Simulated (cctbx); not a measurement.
# Symmetry from intensities

Cell: a = 5.6060 Å, b = 13.8810 Å, c = 7.9050 Å, α = 90.00°, β = 90.00°, γ = 90.00°. Expected content of the cell: Hf20 Ga1 Si12.

Simulated single-crystal data (cctbx): Mo Kα, λ = 0.71073 Å, to d = 0.65 Å, 70 % of the full sphere, strongest reflection 40000 counts, noise from counting, a 2 % proportional error and a noise floor of 2 counts (s.d.); no absorption.

Tests on the unmerged data give:

```text
6642 reflections to d = 0.650 A
centring   violations  <I/sigma> of those
    A       1726 of  3357      5.0
    B       2149 of  3266     11.4
    C       2051 of  3329     10.9
    I       1905 of  3348      9.8
    R       2916 of  4413     12.4
    F       2963 of  4976      9.1
Laue class    unique    Rint  (classes that these axes allow; Friedel mates merged)
P -1             4317   0.018
P 1 2/m 1        2415   0.020
P 1 1 2/m        2464   0.141
P 2/m 1 1        2505   0.148
P m m m          1393   0.148
space group    extra absences  I>4sigma  <I/sigma>
P 1 2 1                 0          0         -  acentric
P 1 m 1                 0          0         -  acentric
P 1 2/m 1               0          0         -  centric
Wilson B = 0.99 A^2   <|E^2-1|> = 1.337 (0.968 centric, 0.736 acentric)   E^2>4: 7.4 %
shell (A)         n   <I/sigma>
13.88 - 1.30    310     21.3
 1.30 - 1.03    302     21.2
 1.03 - 0.90    301     22.5
 0.90 - 0.82    303     18.6
 0.82 - 0.76    302     18.8
 0.76 - 0.72    290     15.3
 0.72 - 0.68    304     14.0
 0.68 - 0.65    303     15.2
```

Q: Read the symmetry from these tables.

Every centring test has many violations, so the lattice is primitive.

Rint stays low (0.018 to 0.020) up to P 1 2/m 1 and is 0.141 or more in the other classes.

3 settings pass the absence test. No glide or screw absences show, which leaves P 1 2 1, P 1 m 1 and P 1 2/m 1.

⟨|E²−1|⟩ = 1.337 is above even the centric ideal, a mark of pseudo-translation (a class of systematically weak reflections). The Wilson B of 0.99 Å² means U ≈ 0.0125 Å².

The true group is P2/m (no. 10), Laue class 2/m, centrosymmetric. The tables only narrow the choice to the tied entries; cell content, site symmetry and trial solutions must settle it.

This is a model crystal, built by substitution and not relaxed, with assumed displacement parameters.

Cost of the run (cctbx, space-group search, Hf20GaSi12): 0.54 s of wall time on 1 thread of Arm Neoverse N1, shared host.

[Logs are printed without paths, hosts, clocks, repeated set-up lines and the standing remarks that a program may print on its own settings, such as how far it seeks lower states.]
